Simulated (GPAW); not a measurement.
Computed results, one entry a study.

## The basis that the transmission of a B chain with one Au atom in line needs

The cell holds 13 atoms: 12 B and 1 Au. Its edges and angles: a = 9.000 Å, b = 9.000 Å, c = 21.110 Å, α = 90.0°, β = 90.0°, γ = 90.0°. Regions: left lead, 6 atoms (6 B); channel, 1 atom (1 Au); right lead, 6 atoms (6 B). Vacuum lies along a and b. The structure is stacked along c, and the current runs across the ab planes.

```
method                                             : GPAW LCAO, PAW setups; Landauer transmission from Green's functions with principal layers (ASE), zero bias (and 1 further level or step)
program                                            : GPAW 26.7.0
settings of one run                                : DZP basis, PBE, grid spacing 0.2 Å, smearing width 0.1 eV, energies (-3, 3, 0.075) eV, broadening 0.0001 eV, 1×1×4 SCF mesh, 18 k-points along the leads, period 6.2 Å, temperature 300 K, bias (0.1, 0.2, 0.5, 1, 1.5, 2) V
cost                                               : 6 runs, 3.2 min in all on 1 thread of AMD EPYC 9R45, shared host (the runs of this entry)
notes                                              : The geometry was built from estimated bond lengths and not relaxed, so the numbers describe this model structure. The run had no spin polarisation, so a magnetic state, which chains and small molecules with open shells often have, wasn’t tested. Spin-orbit coupling is left out, which matters for the heavy atoms here. The currents use the zero-bias T(E) throughout, which holds only while the bias is small against the distance to the nearest feature.
conductance                                        : 0.773 G₀
transmission at the Fermi level, mean of the spins : 0.780
thermopower                                        : -2.14 μV/K
```

In the dzp basis the junction conducts 0.773 G₀ at 300 K, with T = 0.780 a spin at the Fermi level; the sz basis reaches that conductance within 10 %. At the Fermi level two eigenchannels carry the current (0.39 and 0.39).

### The basis that the transmission of CN in line between two Pb chains needs

The cell holds 12 atoms: 10 Pb, 1 C and 1 N. Cell: a = 9.000 Å, b = 9.000 Å, c = 31.396 Å, α = 90.0°, β = 90.0°, γ = 90.0°. Regions: left lead, 5 atoms (5 Pb); channel, 2 atoms (1 C and 1 N); right lead, 5 atoms (5 Pb). Vacuum lies along a and b. The structure is stacked along c, and the current runs across the ab planes.

```xyz
12
Lattice="9.0000 0.0000 0.0000 0.0000 9.0000 0.0000 0.0000 0.0000 31.3963" Properties=species:S:1:pos:R:3
Pb    4.5000    4.5000    1.4500
Pb    4.5000    4.5000    4.3500
Pb    4.5000    4.5000    7.2500
Pb    4.5000    4.5000   10.1500
Pb    4.5000    4.5000   13.0500
C     4.5000    4.5000   15.1202
N     4.5000    4.5000   16.3002
Pb    4.5000    4.5000   18.3463
Pb    4.5000    4.5000   21.2463
Pb    4.5000    4.5000   24.1463
Pb    4.5000    4.5000   27.0463
Pb    4.5000    4.5000   29.9463
```

```
method                                             : GPAW LCAO, PAW setups; Landauer transmission from Green's functions with principal layers (ASE), zero bias (and 1 further level or step)
program                                            : GPAW 26.7.0
settings of one run                                : DZP basis, PBE, grid spacing 0.18 Å, smearing width 0.1 eV, energies (-3, 3, 0.075) eV, broadening 0.0001 eV, 1×1×3 SCF mesh, 13 k-points along the leads, period 8.7 Å, temperature 300 K, bias (0.1, 0.2, 0.5, 1, 1.5, 2) V
cost                                               : 6 runs, 3.5 min in all on 1 thread of AMD EPYC 9R45, shared host (the runs of this entry)
notes                                              : The geometry was built from estimated bond lengths and not relaxed, so the numbers describe this model structure. The run had no spin polarisation, so a magnetic state, which chains and small molecules with open shells often have, wasn’t tested. Spin-orbit coupling is left out, which matters for the heavy atoms here. The currents use the zero-bias T(E) throughout, which holds only while the bias is small against the distance to the nearest feature.
conductance                                        : 1.86 G₀
transmission at the Fermi level, mean of the spins : 1.86
thermopower                                        : about 0 (under 1.5 μV/K)
```

In the dzp basis the junction conducts 1.86 G₀ at 300 K, with T = 1.86 a spin at the Fermi level; the sz basis reaches that conductance within 10 %. At the Fermi level the three most open eigenchannels pass 0.90, 0.90 and 0.054.

[Logs are printed without paths, hosts, clocks, repeated set-up lines and the standing remarks that a program may print on its own settings, such as how far it seeks lower states.]

[Hosts, paths, dates, database ids (printed as entryN), source tags and the programs' standing remarks are cut or masked in the printed files.]
